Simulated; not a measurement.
Below: the electronic bands of Ge wire along [100], 89 atoms a period, H-terminated.

Level of theory: DFT r2SCAN, plane waves, PAW; bands of a perfect wire at the PBE geometry; PAW set soft_1. Settings: cutoff 500 eV, 1×1×11 k-mesh, Fermi-Dirac occupations, smearing width 0.05 eV, PAW set soft 1. The program's warnings: device shed, k point list ram cut and slots ram shed.

Electronic bands along the path, in eV, zero at the Fermi level; v1 is the highest filled band, c1 the lowest empty one:

| point | v4 | v3 | v2 | v1 | c1 | c2 | c3 | c4 |
| --- | --- | --- | --- | --- | --- | --- | --- | --- |
| Γ | -0.83 | -0.82 | -0.82 | -0.70 | 0.82 | 1.02 | 1.04 | 1.04 |
| halfway | -1.05 | -1.00 | -0.94 | -0.94 | 1.07 | 1.11 | 1.11 | 1.16 |
| Z | -1.69 | -1.68 | -1.66 | -1.66 | 0.71 | 0.77 | 0.77 | 0.77 |

What does this show?

The 1290 valence electrons fill 645 bands exactly, which allows a gap. On this path the gap is indirect, 1.41 eV, with the valence top at Γ and the conduction bottom at Z. The least direct gap is 1.52 eV.

The run (SCF and bands, r2SCAN, Ge89H44, 133 atoms, k-mesh 1×1×11, cutoff 500 eV) took 3.5 min on 1 × NVIDIA GB200 (shared by up to 2 runs) with 16 threads of Arm Neoverse V2, shared host.

[Hosts, paths, dates, database ids (printed as entryN), source tags and the programs' standing remarks are cut or masked in the printed files.]
